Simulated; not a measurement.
# Scatterers in a linear Hf chain

Wanted: T(E), conductance and thermopower of the chain with each of a few defects.

Main program and level: unnamed code; DFT PBE, plane waves, PAW; relaxation of a chain's period, in the first sound run; inputs show where later runs differ.

Most raw output is cut from this account.

## (1) Starting point

The cell holds 1 atom: 1 Hf. Cell: a = 7.500 Å, b = 7.500 Å, c = 3.255 Å, α = 90.0°, β = 90.0°, γ = 90.0°. Vacuum lies along a and b. The structure's axis is c.

Structure file:

```cif
data_structure
_symmetry_space_group_name_H-M 'P 1'
_symmetry_Int_Tables_number 1
_cell_length_a 7.5000
_cell_length_b 7.5000
_cell_length_c 3.2550
_cell_angle_alpha 90.000
_cell_angle_beta 90.000
_cell_angle_gamma 90.000
_cell_volume 183.09
loop_
_atom_site_label
_atom_site_type_symbol
_atom_site_fract_x
_atom_site_fract_y
_atom_site_fract_z
_atom_site_occupancy
Hf1 Hf 0.50000 0.50000 0.00000 1
```

## (2) Relaxing the period

Band widths follow the bond lengths, so the chain is relaxed first. The atoms and the third cell vector are free; the box across stays fixed as vacuum. Moments are seeded so that a magnetic state can form if it lies lower. A Fermi-Dirac smearing is set since the result may be a metal. The pressure printed is a third of the stress's trace over the whole box, vacuum included; only the stress along the axis is relaxed.

The input, input.yaml:

```yaml
crystal:
  lattice:
    - [7.5, 0.0, 0.0]
    - [0.0, 7.5, 0.0]
    - [0.0, 0.0, 3.255]
  atoms:
    - { symbol: Hf, position: [0.5, 0.5, 0.0], spin: 1.0 }
magnetization:
  spin_polarized: true
kpoints:
  mp_grid: { grid: [1, 1, 25] }
scf:
  occupations: { method: fermi_dirac, width: 0.05 }
hamiltonian:
  xc: pbe
relax:
  cell: { fix: [a, b, alpha, beta, gamma] }
  max_steps: 60
```

The run is started by

```sh
dft run input.yaml --threads 4 --pin off --max-ram 8192MiB --backend cpu --events-out ev --progress --plain --runs-dir out
```

Wall time 34 s (4 threads of Arm Neoverse N1, shared host); peak memory 0.49 GiB; 2.1 min of CPU time.

The steps of the relaxation:

| step | energy less that of the first step (eV) | largest force component (eV/Å) | pressure (GPa) | volume (Å³) |
| --- | --- | --- | --- | --- |
| 1 | 0.0000 | 0.0000 | -1.20 | 183.09 |
| 2 | -0.1424 | 0.0000 | -0.91 | 174.23 |
| 3 | -0.3906 | 0.0000 | -1.54 | 165.31 |
| 4 | -0.5873 | 0.0000 | -1.16 | 156.38 |
| 5 | -0.6731 | 0.0000 | -0.37 | 147.45 |
| 6 | -0.6745 | 0.0000 | -0.23 | 146.11 |
| 7 | -0.6745 | 0.0000 | -0.25 | 146.26 |
| 8* | -0.6737 | 0.0000 | -0.25 | 146.26 |

Relaxation steps marked * repeat the geometry before them on a plane-wave basis chosen anew for their cell, so energy and pressure can jump there.

| cell as run | before | after | change |
| --- | --- | --- | --- |
| c (Å) | 3.255 | 2.600 | -20.1 % |

Final coordinates:

```xyz
1
Lattice="7.5000 0.0000 0.0000 0.0000 7.5000 0.0000 0.0000 0.0000 2.6002" Properties=species:S:1:pos:R:3
Hf    3.7500    3.7500    0.0000
```

This step gave:

```
energy at zero smearing    : -15717.1660 eV
total moment               : 0.1685 μB
absolute moment            : 0.1694 μB
cell length along the wire : 2.600 Å
```

The cell's length comes to 2.600 Å with an absolute moment of 0.17 μB a cell. That is -20 % against the start, more than a small adjustment.

The cell shrank by 20.1 % in its periodic edges.

## (3) The wire at its relaxed period

This step: DFT PBE, plane waves, PAW; channels and complex bands of a perfect chain.

At the relaxed period the Bloch states of the perfect chain are found at each energy: those that move forward count the open channels, and those that decay describe how a disturbance dies away inside the wire itself. An energy step of 0.035 eV is under the 0.039 eV that the program asks for its thermal average at 300 K.

input.yaml, the sections that differ from step 2:

```yaml
crystal:
  lattice:
    - [7.5, 0.0, 0.0]
    - [0.0, 7.5, 0.0]
    - [0.0, 0.0, 2.6002425028]
  atoms:
    - { symbol: Hf, position: [0.5, 0.5, 0.0], spin: 0.06 }
kpoints:
  mp_grid: { grid: [1, 1, 31] }
output:
  transmission:
    e_range: [-2, 2]
    de: 0.035
    kmesh: [1, 1]
    reduced_basis: true
    leads: [[0, 0]]
# magnetization, scf, hamiltonian: as in step 2
# relax: removed
```

Wall time 51 s (4 threads); peak memory 0.57 GiB; 3.1 min of CPU time.

This step gave:

```yaml
energy_at_zero_smearing: -15717.1676 eV
total_moment: 0.2151 μB
absolute_moment: 0.2160 μB
channels_at_the_energy_nearest_the_fermi_level_spin_up: 5
channels_at_the_energy_nearest_the_fermi_level_spin_down: 4
conductance_of_the_lead_as_this_run_defines_it: 4.487 G₀
band_gap: 0 eV
```

Open channels of the lead against energy, zero at the Fermi level:

| energy (eV) | spin up | spin down |
| --- | --- | --- |
| -2.000 | 1 | 1 |
| -1.895 | 1 | 1 |
| -1.790 | 1 | 1 |
| -1.685 | 1 | 1 |
| -1.615 | 1 | 1 |
| -1.510 | 1 | 1 |
| -1.405 | 3 | 1 |
| -1.300 | 3 | 3 |
| -1.195 | 3 | 3 |
| -1.090 | 3 | 3 |
| -0.985 | 4 | 3 |
| -0.915 | 4 | 4 |
| -0.810 | 4 | 4 |
| -0.705 | 4 | 4 |
| -0.600 | 4 | 4 |
| -0.495 | 4 | 4 |
| -0.390 | 4 | 4 |
| -0.285 | 4 | 4 |
| -0.215 | 4 | 4 |
| -0.110 | 4 | 4 |
| -0.005 | 5 | 4 |
| 0.100 | 5 | 4 |
| 0.205 | 6 | 5 |
| 0.310 | 6 | 6 |
| 0.415 | 6 | 6 |
| 0.485 | 6 | 6 |
| 0.590 | 6 | 6 |
| 0.695 | 6 | 6 |
| 0.800 | 6 | 6 |
| 0.905 | 6 | 6 |
| 1.010 | 6 | 6 |
| 1.115 | 4 | 6 |
| 1.185 | 4 | 6 |
| 1.290 | 4 | 4 |
| 1.395 | 4 | 4 |
| 1.500 | 4 | 4 |
| 1.605 | 3 | 4 |
| 1.710 | 3 | 3 |
| 1.815 | 3 | 3 |
| 1.885 | 3 | 3 |

Spin up; the slowest values at each energy, most degenerate partners merged, listed up to 1.5 1/Å. Im kz of the slowest decaying states against energy, zero at the Fermi level:

| energy (eV) | decay 1 (Å⁻¹) | decay 2 (Å⁻¹) | decay 3 (Å⁻¹) | decay 4 (Å⁻¹) |
| --- | --- | --- | --- | --- |
| -2.000 | 0.320 | 0.386 | 0.792 | 0.846 |
| -1.790 | 0.253 | 0.335 | 0.750 | 0.806 |
| -1.615 | 0.178 | 0.288 | 0.713 | 0.772 |
| -1.405 | 0.223 | 0.665 | 0.728 | 0.995 |
| -1.195 | 0.133 | 0.613 | 0.680 | 0.964 |
| -0.985 | 0.555 | 0.628 | 0.932 | 1.05 |
| -0.810 | 0.500 | 0.580 | 0.904 | 1.03 |
| -0.600 | 0.424 | 0.515 | 0.869 | 1.00 |
| -0.390 | 0.328 | 0.439 | 0.832 | 0.976 |
| -0.215 | 0.215 | 0.362 | 0.800 | 0.952 |
| -0.005 | 0.235 | 0.758 | 0.922 | 1.14 |
| 0.205 | 0.712 | 0.891 | 1.11 | 1.25 |
| 0.415 | 0.660 | 0.859 | 1.09 | 1.23 |
| 0.590 | 0.611 | 0.832 | 1.06 | 1.21 |
| 0.800 | 0.538 | 0.797 | 1.03 | 1.18 |
| 1.010 | 0.431 | 0.761 | 1.01 | 1.16 |
| 1.185 | 0.267 | 0.729 | 0.981 | 1.14 |
| 1.395 | 0.327 | 0.689 | 0.950 | 1.11 |
| 1.605 | 0.0631 | 0.352 | 0.647 | 0.918 |
| 1.815 | 0.106 | 0.363 | 0.601 | 0.884 |

Spin down; the slowest values at each energy, most degenerate partners merged, listed up to 1.5 1/Å. Table of Im kz of the slowest decaying states by energy, zero at the Fermi level:

| energy (eV) | decay 1 (Å⁻¹) | decay 2 (Å⁻¹) | decay 3 (Å⁻¹) | decay 4 (Å⁻¹) |
| --- | --- | --- | --- | --- |
| -2.000 | 0.341 | 0.415 | 0.832 | 0.856 |
| -1.790 | 0.281 | 0.366 | 0.793 | 0.818 |
| -1.615 | 0.217 | 0.322 | 0.759 | 0.784 |
| -1.405 | 0.0870 | 0.261 | 0.715 | 0.741 |
| -1.195 | 0.187 | 0.668 | 0.694 | 0.980 |
| -0.985 | 0.0536 | 0.616 | 0.643 | 0.949 |
| -0.810 | 0.568 | 0.597 | 0.922 | 1.04 |
| -0.600 | 0.504 | 0.535 | 0.888 | 1.01 |
| -0.390 | 0.429 | 0.463 | 0.852 | 0.983 |
| -0.215 | 0.353 | 0.391 | 0.820 | 0.959 |
| -0.005 | 0.228 | 0.280 | 0.780 | 0.930 |
| 0.205 | 0.0281 | 0.737 | 0.899 | 1.12 |
| 0.415 | 0.688 | 0.868 | 1.10 | 1.23 |
| 0.590 | 0.644 | 0.840 | 1.08 | 1.22 |
| 0.800 | 0.581 | 0.806 | 1.05 | 1.19 |
| 1.010 | 0.498 | 0.770 | 1.02 | 1.17 |
| 1.185 | 0.384 | 0.739 | 0.995 | 1.15 |
| 1.395 | 0.301 | 0.700 | 0.964 | 1.12 |
| 1.605 | 0.339 | 0.658 | 0.933 | 1.10 |
| 1.815 | 0.0696 | 0.356 | 0.613 | 0.900 |

By hand: the program gives 6.1811 × 10^14 S/m² over the cell's cross-section of 56.25 Å² = 5.625 × 10^-19 m², so one cell conducts 3.477 × 10^-4 S. Divided by G0 = 2e²/h = 7.748 × 10^-5 S this is 4.49 G0, a resistance of 2.88 kΩ.

At the computed energy nearest the Fermi level there are 5 spin-up and 4 spin-down channels, and the thermal average gives 4.49 G₀.

## (4) Relaxation of the scattering region, 12 atoms, defect one Hf replaced by Sb

This step: DFT PBE, plane waves, PAW; relaxation of a junction in a chain, ends held.

System of this step: linear Hf chain, one Hf replaced by Sb. The cell holds 12 atoms: 11 Hf and 1 Sb. Cell: a = 7.500 Å, b = 7.500 Å, c = 30.555 Å, α = 90.0°, β = 90.0°, γ = 90.0°. Regions: held atoms, 7 atoms (7 Hf); free atoms, 5 atoms (4 Hf and 1 Sb). Vacuum lies along a and b. The structure's axis is c.

5 atoms at the defect are free to relax, while 7 stay where the perfect chain has them, so that the ends still repeat as a lead.

The input, input.yaml:

```yaml
crystal:
  lattice:
    - [7.5, 0.0, 0.0]
    - [0.0, 7.5, 0.0]
    - [0.0, 0.0, 30.5549100335]
  atoms:
    - { symbol: Hf, position: [0.5, 0.5, 0.0], spin: 0.06 }
    - { symbol: Hf, position: [0.5, 0.5, 0.085100643], spin: 0.06 }
    - { symbol: Hf, position: [0.5, 0.5, 0.170201287], spin: 0.06 }
    - { symbol: Hf, position: [0.5, 0.5, 0.25530193], spin: 0.06 }
    - { symbol: Hf, position: [0.5, 0.5, 0.340402574], spin: 0.06 }
    - { symbol: Hf, position: [0.5, 0.5, 0.425503217], spin: 0.06 }
    - { symbol: Sb, position: [0.5, 0.5, 0.5] }
    - { symbol: Hf, position: [0.5, 0.5, 0.574496783], spin: 0.06 }
    - { symbol: Hf, position: [0.5, 0.5, 0.659597426], spin: 0.06 }
    - { symbol: Hf, position: [0.5, 0.5, 0.74469807], spin: 0.06 }
    - { symbol: Hf, position: [0.5, 0.5, 0.829798713], spin: 0.06 }
    - { symbol: Hf, position: [0.5, 0.5, 0.914899357], spin: 0.06 }
magnetization:
  spin_polarized: true
kpoints:
  mp_grid: { grid: [1, 1, 2] }
scf:
  occupations: { method: fermi_dirac, width: 0.05 }
hamiltonian:
  xc: pbe
relax:
  constraints: [{ sites: [0, 1, 2, 3, 9, 10, 11] }]
  f_tol: 0.03
  max_steps: 40
```

Wall time 6.1 min (4 threads); peak memory 4.6 GiB; 24 min of CPU time.

Step by step:

| step | energy less that of the first step (eV) | largest force component (eV/Å) |
| --- | --- | --- |
| 1 | 0.0000 | 8.9934 |
| 2 | -2.0603 | 1.9738 |
| 3 | -2.2932 | 0.1016 |
| 4 | -2.2937 | 0.0032 |

Forces are held to the 16 operations that the run works with; a distortion that breaks them can't arise in this run.

The atoms that moved most (Å):

| atom | dx | dy | dz | length |
| --- | --- | --- | --- | --- |
| Hf8 | 0.000 | 0.000 | 0.297 | 0.297 |
| Hf6 | 0.000 | 0.000 | -0.297 | 0.297 |
| Hf9 | 0.000 | 0.000 | 0.101 | 0.101 |
| Hf5 | 0.000 | 0.000 | -0.101 | 0.101 |

Numbers from this step:

```yaml
energy_at_zero_smearing: -179372.6614 eV
total_moment: 3.706 μB
absolute_moment: 3.790 μB
```

Site moment by atom:

| atom | site moment (μB) |
| --- | --- |
| Hf1 | 0.123 |
| Hf2 | 0.106 |
| Hf3 | 0.144 |
| Hf4 | 0.138 |
| Hf5 | 0.083 |
| Hf6 | 0.085 |
| Sb7 | 0.029 |
| Hf8 | 0.085 |
| Hf9 | 0.083 |
| Hf10 | 0.138 |
| Hf11 | 0.144 |
| Hf12 | 0.106 |

The largest force component on a free atom ends at 0.003 eV/Å, under the limit of 0.03. Sb ends nearest to Hf at 2.57 Å and Hf at 2.57 Å.

## (5) The open system, 12 atoms, defect one Hf replaced by Sb

This step: DFT PBE, plane waves, PAW; transmission of a junction in a chain.

The cell is now read as a scatterer between two semi-infinite leads, named by two sites one period apart. The scattering states in its self-consistent potential are matched to the leads' states at each energy. One point across is taken, as for a wire in vacuum.

The input, input.yaml:

```yaml
crystal:
  lattice:
    - [7.5, 0.0, 0.0]
    - [0.0, 7.5, 0.0]
    - [0.0, 0.0, 30.5549100335]
  atoms:
    - { symbol: Hf, position: [0.5, 0.5, 0.0], spin: 0.06 }
    - { symbol: Hf, position: [0.5, 0.5, 0.085100643], spin: 0.06 }
    - { symbol: Hf, position: [0.5, 0.5, 0.170201287], spin: 0.06 }
    - { symbol: Hf, position: [0.5, 0.5, 0.25530193], spin: 0.06 }
    - { symbol: Hf, position: [0.5, 0.5, 0.3371076843], spin: 0.08 }
    - { symbol: Hf, position: [0.5, 0.5, 0.4157711194], spin: 0.08 }
    - { symbol: Sb, position: [0.5, 0.5, 0.5] }
    - { symbol: Hf, position: [0.5, 0.5, 0.5842288806], spin: 0.08 }
    - { symbol: Hf, position: [0.5, 0.5, 0.6628923157], spin: 0.08 }
    - { symbol: Hf, position: [0.5, 0.5, 0.74469807], spin: 0.06 }
    - { symbol: Hf, position: [0.5, 0.5, 0.829798713], spin: 0.06 }
    - { symbol: Hf, position: [0.5, 0.5, 0.914899357], spin: 0.06 }
magnetization:
  spin_polarized: true
kpoints:
  mp_grid: { grid: [1, 1, 4] }
scf:
  occupations: { method: fermi_dirac, width: 0.05 }
hamiltonian:
  xc: pbe
output:
  transmission:
    e_range: [-2, 2]
    de: 0.035
    kmesh: [1, 1]
    reduced_basis: true
    leads: [[11, 0]]
  dos: { projected: true, e_range: [-4, 3] }
  write_potential: true
  write_density: true
  volumetric_format: npy
  elf: true
```

Elapsed: 6.6 min, on 4 threads; peak memory 5.5 GiB.

Numbers from this step:

| Property | Result |
| --- | --- |
| energy at zero smearing | -179372.6386 eV |
| total moment | 3.350 μB |
| absolute moment | 3.417 μB |
| transmission at the energy nearest the Fermi level, spin up | 1.538 |
| transmission at the energy nearest the Fermi level, spin down | 1.721 |
| step of the lead's Hamiltonian | 72.1 meV |
| conductance of the junction | 1.629 G₀ |

Transmission against energy, zero at the Fermi level:

| energy (eV) | spin up | spin down |
| --- | --- | --- |
| -2.000 | 0.833 | 0.878 |
| -1.895 | 0.839 | 0.858 |
| -1.790 | 0.847 | 0.828 |
| -1.685 | 0.850 | 0.784 |
| -1.615 | 0.843 | 0.747 |
| -1.510 | 0.803 | 0.679 |
| -1.405 | 1.38 | 0.599 |
| -1.300 | 1.70 | 0.506 |
| -1.195 | 1.74 | 1.77 |
| -1.090 | 1.86 | 1.91 |
| -0.985 | 2.80 | 1.89 |
| -0.915 | 2.71 | 1.98 |
| -0.810 | 2.61 | 2.44 |
| -0.705 | 2.52 | 2.58 |
| -0.600 | 2.43 | 2.40 |
| -0.495 | 2.34 | 2.10 |
| -0.390 | 2.23 | 1.87 |
| -0.285 | 2.07 | 1.74 |
| -0.215 | 1.95 | 1.69 |
| -0.110 | 1.74 | 1.69 |
| -0.005 | 1.54 | 1.72 |
| 0.100 | 1.37 | 1.77 |
| 0.205 | 1.24 | 1.79 |
| 0.310 | 1.17 | 1.77 |
| 0.415 | 1.12 | 1.63 |
| 0.485 | 1.11 | 1.51 |
| 0.590 | 1.11 | 1.30 |
| 0.695 | 1.07 | 1.10 |
| 0.800 | 0.942 | 0.941 |
| 0.905 | 0.741 | 0.831 |
| 1.010 | 0.606 | 0.757 |
| 1.115 | 0.518 | 0.683 |
| 1.185 | 0.455 | 0.595 |
| 1.290 | 0.454 | 0.480 |
| 1.395 | 0.475 | 0.465 |
| 1.500 | 0.546 | 0.437 |
| 1.605 | 0.891 | 0.361 |
| 1.710 | 0.887 | 0.965 |
| 1.745 | 0.881 | 0.982 |
| 1.815 | 0.870 | 0.936 |
| 1.885 | 0.859 | 0.891 |

Open channels of the lead against energy, zero at the Fermi level:

| energy (eV) | spin up | spin down |
| --- | --- | --- |
| -2.000 | 1 | 1 |
| -1.790 | 1 | 1 |
| -1.615 | 1 | 1 |
| -1.405 | 3 | 1 |
| -1.195 | 3 | 3 |
| -0.985 | 4 | 3 |
| -0.810 | 4 | 4 |
| -0.600 | 4 | 4 |
| -0.390 | 4 | 4 |
| -0.215 | 4 | 4 |
| -0.005 | 5 | 4 |
| 0.205 | 6 | 5 |
| 0.415 | 6 | 6 |
| 0.590 | 6 | 6 |
| 0.800 | 6 | 6 |
| 1.010 | 6 | 6 |
| 1.185 | 4 | 6 |
| 1.395 | 4 | 4 |
| 1.605 | 3 | 4 |
| 1.815 | 3 | 3 |

Projected DOS an atom over height of the atomic layer and energy from the Fermi level. Layers: Hf Hf Hf Hf Hf Hf Sb Hf Hf Hf Hf Hf (hydrogen named only where alone); broadened by a Gaussian of 0.15 eV, since few k-points sample the long cell.

Ten even steps from '0' (0.14 states/eV) to '9' (4.21 states/eV), each cell a mean:
```
436435053463
455526062555
756717171765
868648184686
796888188869
686866166868
444533233544
333322222333
435433333453
455432323455
564343234346
333364346333
101255555210
000011211000
000000000000
000000000000
000000000000
000000000000
000000000000
000000000000
111000100011
111100100111
```
Columns: height of the atomic layer (Å) from 0 to 28.0; rows upwards: energy from the Fermi level (eV) from -3.98 to 1.47.

Spin density in the ca plane at fractional y = 0.500, with atoms of Hf and Sb within 0.2 Å of it.

Ten even steps from '0' (-0.007 e/Å³) to '9' (0.056 e/Å³), each cell a mean:
```
11111111111111111111111111111111111111111111
11111111111111111111111111111111111111111111
11111111111111111111111111111111111111111111
11111111111111111111111111111111111111111111
11111211111111111111111111111111111111111111
22222322212222222222211111111111222222222212
43334543222333222344211111111112343222333222
54335873223464332355311111111112553233465322
44334564222453333334421111111124433333354322
13344377321140135756962111111259757641032122
34333365222341234534642111111236535532143222
54335873123564333345311111111112443333465321
44335763222344322344211111111112453223344322
33223432222222222233211111111112332222222222
22222222111111111222111111111111222111111111
11111111111111111111111111111111111111111111
11111111111111111111111111111111111111111111
11111111111111111111111111111111111111111111
11111111111111111111111111111111111111111111
11111111111111111111111111111111111111111111
```
Columns run along c (16.0 Å, from fractional 0.20 to 0.72 of the cell), rows up along a (7.5 Å). Atoms in or near the plane, at fractional coordinates: Hf at (0.26, 0.50), Hf at (0.34, 0.50), Hf at (0.42, 0.50), Sb at (0.50, 0.50), Hf at (0.58, 0.50), Hf at (0.66, 0.50).

Electrostatic potential energy in the ca plane at fractional y = 0.500, with atoms of Hf and Sb within 0.2 Å of it. With pseudopotentials it is smooth inside the atoms' cores, unlike the true potential.

Ten even steps from '0' (-40 eV) to '9' (5 eV), each cell a mean:
```
99999999999999999999999999999999999999999999
99999999999999999999999999999999999999999999
99999999999999999999999999999999999999999999
99999999999999999999999999999999999999999999
99999999999999999999999999999999999999999999
99999889999888999988999999999999889999988999
89987778898777898877789988889988778898777899
68874336886434687533578864457875335787434688
37741002674000365200157633335761001574000377
16630101562010154000047533334750000362010166
16730001663000265000047533335750000463000266
57862014775202576311368743346873113676201577
78886567887656788755789876678987557888656788
89998888998888999888899999999998888999888899
99999999999999999999999999999999999999999999
99999999999999999999999999999999999999999999
99999999999999999999999999999999999999999999
99999999999999999999999999999999999999999999
99999999999999999999999999999999999999999999
99999999999999999999999999999999999999999999
```
Columns run along c (16.0 Å, from fractional 0.20 to 0.72 of the cell; values clipped at the 3rd and 97th percentile), rows up along a (7.5 Å). Atoms in or near the plane, at fractional coordinates: Hf at (0.26, 0.50), Hf at (0.34, 0.50), Hf at (0.42, 0.50), Sb at (0.50, 0.50), Hf at (0.58, 0.50), Hf at (0.66, 0.50).

ELF in the ca plane at fractional y = 0.500, with atoms of Hf and Sb within 0.2 Å of it. It is the smooth field of the valence electrons, not physical close to the nuclei.

Ten even steps from '0' (0.00) to '9' (0.84), each cell a mean:
```
00000110000000000000000000000000000000000000
10111111100000111111000000000000011111000000
22222222221001244431000011111000124443100112
34543333442112477642111233432211235775211244
46653334664112688632123566665421136886311366
47753124674102688521135777777531124786201477
36632112563111476311126876678631112574211366
34434653454555443355425754346633554344455444
63358996335999633799744531025537997435899633
73369997436999624899844410014448999426999633
73359997436999633899844520014538998425999633
53446874444787543588635642246535886334787544
35532322553222464222226765567632222464222355
36742113674101587411135777777631113685201377
47753224674112688631124677776431125887311467
45653334553112578642112345544211236786211355
23333223321111356532111122221111135654211123
11111221110001123321000000000000122321100011
00001110000000000000000000000000000000000000
00000000000000000000000000000000000000000000
```
Columns run along c (16.0 Å, from fractional 0.20 to 0.72 of the cell), rows up along a (7.5 Å). Atoms in or near the plane, at fractional coordinates: Hf at (0.26, 0.50), Hf at (0.34, 0.50), Hf at (0.42, 0.50), Sb at (0.50, 0.50), Hf at (0.58, 0.50), Hf at (0.66, 0.50).

By hand: the program gives 2.2433 × 10^14 S/m² over the cell's cross-section of 56.25 Å² = 5.625 × 10^-19 m², so one cell conducts 1.262 × 10^-4 S. Divided by G0 = 2e²/h = 7.748 × 10^-5 S this is 1.63 G0, a resistance of 7.92 kΩ.

The conductance is 1.63 G₀, with 5 spin-up and 4 spin-down channels open in the lead. The lead's Hamiltonian steps by 72.1 meV, which the program calls too much for a lead. The largest term of the program's error estimate is 9 %.

(Continued in part 2 of 3.)

[Logs are printed without paths, hosts, clocks, repeated set-up lines and the standing remarks that a program may print on its own settings, such as how far it seeks lower states.]

[Hosts, paths, dates, database ids (printed as entryN), source tags and the programs' standing remarks are cut or masked in the printed files.]
